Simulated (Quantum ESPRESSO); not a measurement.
# The (110) face of zinc-blende GaP (10-atom slab): surface electronic structure, part 4 of 5

Aim: the bands that angle-resolved photoemission would see on the (110) face of zinc-blende GaP (10-atom slab), and the vacuum level.

Quantum ESPRESSO 7.5; DFT, PBEsol, plane waves, ultrasoft GBRV pseudopotentials, scalar-relativistic.

So far, gap on the k-mesh (eV): step 3 (self-consistent run) 0.895.

## (5) Projected DOS and spectra (continued)

Broadened DOS, unweighted empty DOS against E, zero at the valence-band maximum; read off at these points:

E (eV), broadened DOS, unweighted empty DOS (states/eV/cell) and a bar:
```
    -0.94       0.00 
    -0.74       0.00 
    -0.54       0.00 
    -0.44       0.00 
    -0.24       0.00 
    -0.04       0.00 
     0.16       0.00 
     0.36       0.01 
     0.46       0.01 
     0.66       0.06 
     0.86       0.18 #
     1.06       0.48 ##
     1.26       1.14 #####
     1.36       1.60 #######
     1.56       2.51 ##########
     1.76       3.27 ##############
     1.96       4.09 #################
     2.06       4.42 ##################
     2.26       4.61 ###################
     2.46       4.72 ####################
     2.66       5.46 #######################
     2.86       6.52 ###########################
     2.96       6.97 #############################
     3.06       7.23 ##############################
     3.16       7.19 ##############################
     3.36       6.37 ##########################
     3.56       5.57 #######################
     3.76       5.49 #######################
     3.86       5.63 #######################
     4.06       5.77 ########################
     4.26       5.84 ########################
```

The spectra weight each projected shell by its atomic cross section (Dirac–Hartree–Slater) and angular factor, for linear light with the analyser at 54.7° from the polarisation. Broadening, on top of any smearing of the DOS itself: a Gaussian of 0.2 eV and a Lorentzian of 0.1 eV plus 0.03 times the binding energy (full widths). Each atom is damped by exp[−depth/(λ cos θ)], θ = 45° from the normal, λ from the universal curve. Curves are cut 10 eV under the photon energy, above any shell that the free atom's threshold puts out of reach, or at the lower edge of the window: 11.2 eV at 21.2 eV, 16.5 eV at 40.8 eV, 16.5 eV at 1486.7 eV, 16.5 eV at 5950 eV and 16.5 eV at 9251.7 eV. Dipole terms alone, which is rough above 3 keV; no background, satellites or final-state effects.

How the area divides among the shells (%):

```tsv
shell	21.2 eV	40.8 eV	1486.7 eV	5950 eV	9251.7 eV
P 3s	4.5	7.0	6.4	22.3	27.8
P 3p	66.3	11.6	3.3	3.3	2.7
Ga 4p	28.7	1.2	2.2	5.6	5.9
Ga 3d	0.0	78.7	84.5	47.1	31.1
Ga 4s	0.4	1.4	3.5	21.7	32.5
```

## (6) Bands by layer

The bands are solved at chosen points on the fixed potential, and their plane-wave coefficients give each state's share by layer.

File bands.in:

```
&control
  calculation = 'bands'
  prefix = 'pes'
  outdir = './tmp'
  pseudo_dir = './pp'
  verbosity = 'high'
/
&system
  ibrav = 0
  nat = 10
  ntyp = 2
  ecutwfc = 40.0
  ecutrho = 200.0
  occupations = 'smearing'
  nbnd = 74
  smearing = 'fd'
  degauss = 0.00147
/
&electrons
  conv_thr = 6e-08
  mixing_beta = 0.3
  electron_maxstep = 120
  mixing_mode = 'local-TF'
  diago_full_acc = .true.
/
ATOMIC_SPECIES
P 30.9738 p_pbesol_v1.5.uspp.F.UPF
Ga 69.7230 ga_pbesol_v1.4.uspp.F.UPF
CELL_PARAMETERS angstrom
 3.854438940 0.000000000 0.000000000
 0.000000000 5.451001510 0.000000000
 0.000000000 0.000000000 22.008877200
ATOMIC_POSITIONS crystal
P 0.500000000 0.271896750 0.682855520
Ga 0.000000000 0.065051740 0.654334170
Ga 0.500000000 0.491415070 0.589877930
P 0.000000000 0.740756080 0.586527230
Ga 0.000000000 0.000000000 0.500000000
P 0.500000000 0.250000000 0.500000000
Ga 0.500000000 0.491415070 0.410122070
P 0.000000000 0.740756080 0.413472770
Ga 0.000000000 0.065051740 0.345665830
P 0.500000000 0.271896750 0.317144480
K_POINTS crystal
48
 0.50000000 0.00000000 0.00000000 1
 0.46428571 0.00000000 0.00000000 1
 0.42857143 0.00000000 0.00000000 1
 0.39285714 0.00000000 0.00000000 1
 0.35714286 0.00000000 0.00000000 1
 0.32142857 0.00000000 0.00000000 1
 ! [... 40 more points ...]
 0.50000000 0.10000000 0.00000000 1
 0.50000000 0.05000000 0.00000000 1
```

Command:

```
> OMP_NUM_THREADS=1 mpirun -n 4 pw.x -nk 4 -in bands.in > bands.out
```

The log of the run:

```text
[banner, memory and clock lines left out]
Program PWSCF v.7.5 starts

          URL

     Atomic positions and unit cell read from directory:
     ./tmp/pes.save/

     Message from routine setup:
     using ibrav=0 with symmetry is DISCOURAGED, use correct ibrav instead

     G-vector sticks info

     bravais-lattice index     =            0
     lattice parameter (alat)  =       7.2838  a.u.
     unit-cell volume          =    3120.5559 (a.u.)^3
     number of atoms/cell      =           10
     number of atomic types    =            2
     number of electrons       =       120.00
     number of Kohn-Sham states=           74
     kinetic-energy cutoff     =      40.0000  Ry
     charge density cutoff     =     200.0000  Ry
     Exchange-correlation= SLA  PW   PSX  PSC
                           (   1   4  10   8   0   0   0)

     celldm(1)=   7.283834  celldm(2)=   0.000000  celldm(3)=   0.000000
     celldm(4)=   0.000000  celldm(5)=   0.000000  celldm(6)=   0.000000

     crystal axes: (cart. coord. in units of alat)
               a(1) = (   1.000000   0.000000   0.000000 )
               a(2) = (   0.000000   1.414214   0.000000 )
               a(3) = (   0.000000   0.000000   5.710008 )

     reciprocal axes: (cart. coord. in units 2 pi/alat)
               b(1) = (  1.000000  0.000000  0.000000 )
               b(2) = (  0.000000  0.707107  0.000000 )
               b(3) = (  0.000000  0.000000  0.175131 )

     PseudoPot. # 1 for P  read from file:
     ./pp/p_pbesol_v1.5.uspp.F.UPF
     Pseudo is Ultrasoft + core correction, Zval =  5.0
     Generated by new atomic code, or converted to UPF format
     Using radial grid of  903 points,  6 beta functions with:
                l(1) =   0
                l(2) =   0
                l(3) =   1
                l(4) =   1
                l(5) =   2
                l(6) =   2
     Q(r) pseudized with  8 coefficients,  rinner =    1.300   1.300   1.300
                                                       1.300   1.300

     PseudoPot. # 2 for Ga read from file:
     ./pp/ga_pbesol_v1.4.uspp.F.UPF
     Pseudo is Ultrasoft + core correction, Zval = 19.0
     Generated by new atomic code, or converted to UPF format
     Using radial grid of  871 points,  6 beta functions with:
                l(1) =   0
                l(2) =   0
                l(3) =   1
                l(4) =   1
                l(5) =   2
                l(6) =   2
     Q(r) pseudized with  8 coefficients,  rinner =    1.250   1.250   1.250
                                                       1.250   1.250

     atomic species   valence    mass     pseudopotential
     P                 5.00    30.97380     P ( 1.00)
     Ga               19.00    69.72300     Ga( 1.00)

      4 Sym. Ops. (no inversion) found

                                    s                        frac. trans.

      isym =  1     identity

 cryst.   s( 1) = (     1          0          0      )
                  (     0          1          0      )
                  (     0          0          1      )

 cart.    s( 1) = (  1.0000000  0.0000000  0.0000000 )
                  (  0.0000000  1.0000000  0.0000000 )
                  (  0.0000000  0.0000000  1.0000000 )

      isym =  2     180 deg rotation - cart. axis [0,1,0]

 cryst.   s( 2) = (    -1          0          0      )
                  (     0          1          0      )
                  (     0          0         -1      )

 cart.    s( 2) = ( -1.0000000  0.0000000  0.0000000 )
                  (  0.0000000  1.0000000  0.0000000 )
                  (  0.0000000  0.0000000 -1.0000000 )

      isym =  3     inv. 180 deg rotation - cart. axis [0,0,1]

 cryst.   s( 3) = (     1          0          0      )
                  (     0          1          0      )
                  (     0          0         -1      )

 cart.    s( 3) = (  1.0000000  0.0000000  0.0000000 )
                  (  0.0000000  1.0000000  0.0000000 )
                  (  0.0000000  0.0000000 -1.0000000 )

      isym =  4     inv. 180 deg rotation - cart. axis [1,0,0]

 cryst.   s( 4) = (    -1          0          0      )
                  (     0          1          0      )
                  (     0          0          1      )

 cart.    s( 4) = ( -1.0000000  0.0000000  0.0000000 )
                  (  0.0000000  1.0000000  0.0000000 )
                  (  0.0000000  0.0000000  1.0000000 )

   Cartesian axes

     site n.     atom                  positions (alat units)
         1        P      tau(   1) = (   0.5000000   0.3845202   3.8991105  )
         2        Ga     tau(   2) = (   0.0000000   0.0919971   3.7362533  )
         3        Ga     tau(   3) = (   0.5000000   0.6949661   3.3682077  )
         4        P      tau(   4) = (   0.0000000   1.0475876   3.3490752  )
         5        Ga     tau(   5) = (   0.0000000   0.0000000   2.8550040  )
         6        P      tau(   6) = (   0.5000000   0.3535535   2.8550040  )
         7        Ga     tau(   7) = (   0.5000000   0.6949661   2.3418003  )
         8        P      tau(   8) = (   0.0000000   1.0475876   2.3609328  )
         9        Ga     tau(   9) = (   0.0000000   0.0919971   1.9737547  )
        10        P      tau(  10) = (   0.5000000   0.3845202   1.8108975  )

   Crystallographic axes

     site n.     atom                  positions (cryst. coord.)
[...]
7        Ga     tau(   7) = (  0.5000000  0.4914151  0.4101221  )
         8        P      tau(   8) = (  0.0000000  0.7407561  0.4134728  )
         9        Ga     tau(   9) = (  0.0000000  0.0650517  0.3456658  )
        10        P      tau(  10) = (  0.5000000  0.2718968  0.3171445  )

     number of k points=    48  Fermi-Dirac smearing, width (Ry)=  0.0015
                       cart. coord. in units 2pi/alat
        k(    1) = (   0.5000000   0.0000000   0.0000000), wk =   0.0416667
        k(    2) = (   0.4642857   0.0000000   0.0000000), wk =   0.0416667
        k(    3) = (   0.4285714   0.0000000   0.0000000), wk =   0.0416667
        k(    4) = (   0.3928571   0.0000000   0.0000000), wk =   0.0416667
        k(    5) = (   0.3571429   0.0000000   0.0000000), wk =   0.0416667
        k(    6) = (   0.3214286   0.0000000   0.0000000), wk =   0.0416667
        k(    7) = (   0.2857143   0.0000000   0.0000000), wk =   0.0416667
        k(    8) = (   0.2500000   0.0000000   0.0000000), wk =   0.0416667
        k(    9) = (   0.2142857   0.0000000   0.0000000), wk =   0.0416667
        k(   10) = (   0.1785714   0.0000000   0.0000000), wk =   0.0416667
[...]
cryst. coord.
[...]
k(   44) = (   0.5000000   0.2500000   0.0000000), wk =   0.0416667
        k(   45) = (   0.5000000   0.2000000   0.0000000), wk =   0.0416667
        k(   46) = (   0.5000000   0.1500000   0.0000000), wk =   0.0416667
        k(   47) = (   0.5000000   0.1000000   0.0000000), wk =   0.0416667
        k(   48) = (   0.5000000   0.0500000   0.0000000), wk =   0.0416667

     Dense  grid:   149253 G-vectors     FFT dimensions: (  36,  48, 192)

     Smooth grid:   106703 G-vectors     FFT dimensions: (  30,  45, 180)

     Dynamical RAM for                 wfc:      15.05 MB

     Dynamical RAM for     wfc (w. buffer):      15.05 MB

     Dynamical RAM for           str. fact:       4.55 MB

     Dynamical RAM for           local pot:       0.00 MB

     Dynamical RAM for          nlocal pot:      36.61 MB

     Dynamical RAM for                qrad:       2.27 MB

     Dynamical RAM for          rho,v,vnew:      14.43 MB

     Dynamical RAM for           G-vectors:       9.35 MB

     Dynamical RAM for          h,s,v(r/c):       1.00 MB

     Dynamical RAM for          <psi|beta>:       0.20 MB

     Dynamical RAM for                 psi:      30.11 MB

     Dynamical RAM for                hpsi:      30.11 MB

     Dynamical RAM for                spsi:      30.11 MB

     Dynamical RAM for      wfcinit/wfcrot:      30.23 MB

     Dynamical RAM for           addusdens:     110.45 MB

     The potential is recalculated from file :
     ./tmp/pes.save/charge-density

     negative rho (up, down):  6.371E-04 0.000E+00
     Starting wfcs are   80 randomized atomic wfcs

     Band Structure Calculation
     Davidson diagonalization with overlap

     Computing kpt #:     1  of    12 on this pool

     Computing kpt #:     2  of    12 on this pool

     Computing kpt #:     3  of    12 on this pool

     Computing kpt #:     4  of    12 on this pool

     Computing kpt #:     5  of    12 on this pool

     Computing kpt #:     6  of    12 on this pool

     Computing kpt #:     7  of    12 on this pool

     Computing kpt #:     8  of    12 on this pool

     Computing kpt #:     9  of    12 on this pool

     Computing kpt #:    10  of    12 on this pool

     Computing kpt #:    11  of    12 on this pool

     Computing kpt #:    12  of    12 on this pool

     ethr =  5.00E-11,  avg # of iterations = 75.2

     End of band structure calculation

          k = 0.5000 0.0000 0.0000 ( 13322 PWs)   bands (ev):

   -93.7514 -93.7514 -93.6080 -93.6079 -93.5793 -93.5793 -93.5514 -93.5389
   -93.5355 -93.4562 -93.4562 -93.4463 -93.4463 -93.4342 -93.4340 -14.3452
   -14.3370 -14.2877 -14.2859 -14.2593 -14.2454 -14.2442 -14.2114 -14.2097
   -14.2096 -14.1899 -14.1489 -14.1244 -14.1094 -14.1011 -14.0830 -14.0762
   -14.0675 -14.0437 -14.0329 -14.0325 -14.0023 -13.9983 -13.9862 -13.9796
   -10.1771  -9.9343  -9.6338  -9.1277  -8.7997  -6.0366  -5.7590  -5.5077
    -5.3163  -5.1250  -3.3024  -3.0654  -2.6868  -2.2425  -2.1424  -1.6131
    -1.5223  -1.3727  -0.8399  -0.3968   1.1706   1.7377   2.1847   2.7964
     2.9292   3.1666   3.9109   4.2327   4.7351   4.7879   5.2412   6.1684
     6.4788   6.9066

          k = 0.4643 0.0000 0.0000 ( 13304 PWs)   bands (ev):

   -93.7514 -93.7514 -93.6080 -93.6079 -93.5793 -93.5793 -93.5514 -93.5389
[...]
6.5250   6.9479

          k = 0.4286 0.0000 0.0000 ( 13326 PWs)   bands (ev):

[...]
6.5896   6.8179

          k = 0.3929 0.0000 0.0000 ( 13352 PWs)   bands (ev):

[...]
6.6061   6.6236

          k = 0.3571 0.0000 0.0000 ( 13324 PWs)   bands (ev):

[...]
6.4077   6.5220

          k = 0.3214 0.0000 0.0000 ( 13323 PWs)   bands (ev):

[...]
6.2268   6.3570

          k = 0.2857 0.0000 0.0000 ( 13317 PWs)   bands (ev):

[...]
6.1865   6.2348

          k = 0.2500 0.0000 0.0000 ( 13337 PWs)   bands (ev):

[...]
6.0340   6.0364

          k = 0.2143 0.0000 0.0000 ( 13357 PWs)   bands (ev):

[...]
k = 0.1786 0.0000 0.0000 ( 13377 PWs)   bands (ev):

[...]
k = 0.5000 0.1768 0.0000 ( 13312 PWs)   bands (ev):

[...]
6.9133   7.1024

          k = 0.5000 0.1414 0.0000 ( 13306 PWs)   bands (ev):

[...]
6.8870   7.0847

          k = 0.5000 0.1061 0.0000 ( 13300 PWs)   bands (ev):

[...]
6.9135   6.9903

          k = 0.5000 0.0707 0.0000 ( 13322 PWs)   bands (ev):

[...]
6.7314   6.9556

          k = 0.5000 0.0354 0.0000 ( 13290 PWs)   bands (ev):

[...]
-14.0676 -14.0437 -14.0333 -14.0325 -14.0024 -13.9983 -13.9861 -13.9796
   -10.1722  -9.9303  -9.6293  -9.1249  -8.7981  -6.0328  -5.7616  -5.5245
    -5.3624  -5.1551  -3.2494  -3.0622  -2.6601  -2.2600  -2.1957  -1.6177
    -1.4779  -1.3715  -0.8371  -0.3926   1.1949   1.7224   2.2468   2.8066
     2.9584   3.1637   3.8991   4.1837   4.7761   4.8160   5.2306   6.2209
     6.5470   6.9358

     XML data file, pseudopotentials, collected wavefunctions

                                        0.00s GPU  (    1049 calls)
```

It took 7.7 min on 4 MPI ranks of Arm Neoverse V2, shared host.

A(k,E), total over k along the path and E. Zero: valence-band maximum.

Values in eV⁻¹, 12 rows by 16 columns, each cell a mean:
```
2.48 1.69 2.74 3.89 4.25 4.65 4.04 3.30 3.60 4.76 3.37 4.02 3.82 2.86 2.60 2.65
2.29 3.50 3.26 3.95 3.13 2.39 2.48 2.89 2.99 3.24 3.13 3.03 2.85 2.48 2.08 2.03
2.72 2.31 2.74 3.11 3.15 3.45 3.37 2.53 2.59 2.59 2.29 2.02 2.26 2.76 3.40 2.90
1.96 1.97 1.33 0.91 2.00 2.00 1.78 2.21 1.94 0.52 0.65 1.00 1.01 1.43 1.79 1.81
0.88 0.25 0.17 0.21 0.51 0.45 0.30 0.25 0.22 0.18 0.16 0.17 0.21 0.20 0.33 0.92
1.17 1.16 1.63 2.68 3.58 3.83 3.97 3.30 2.55 2.20 1.97 1.85 1.82 1.76 1.39 1.18
3.31 3.36 3.03 2.80 2.42 2.73 3.44 5.35 6.02 3.80 3.44 2.82 3.07 3.00 3.10 3.31
2.95 2.91 3.25 3.62 3.25 2.96 2.44 0.86 0.80 3.13 2.37 2.78 2.47 2.55 3.37 2.94
1.91 2.27 2.84 1.94 1.53 1.34 1.15 1.41 1.42 0.85 1.55 1.85 1.94 1.99 1.50 1.91
0.70 1.47 1.10 1.05 1.07 1.01 0.90 1.20 1.38 2.07 1.36 0.22 0.16 0.16 0.19 0.29
3.15 1.75 1.21 0.99 0.98 1.21 1.81 1.69 1.69 1.81 3.14 3.33 1.89 2.28 3.34 3.56
0.88 1.14 1.00 0.91 0.92 0.71 0.22 0.21 0.20 0.16 0.19 1.18 2.61 2.26 1.18 0.87
```
Columns: k along the path (Å⁻¹) from 0 to 2.78; rows upwards: E (eV) from -7.21 to 5.20.

(Part 4 of 5 ends here.)

[Logs are printed without paths, hosts, clocks, repeated set-up lines and the standing remarks that a program may print on its own settings, such as how far it seeks lower states.]

[Hosts, paths, dates, database ids (printed as entryN), source tags and the programs' standing remarks are cut or masked in the printed files.]

[Maps of the electrostatic potential energy from the unnamed code leave out the sawtooth potential of an applied field or a dipole correction, so their vacuum need not be flat; work functions include it.]
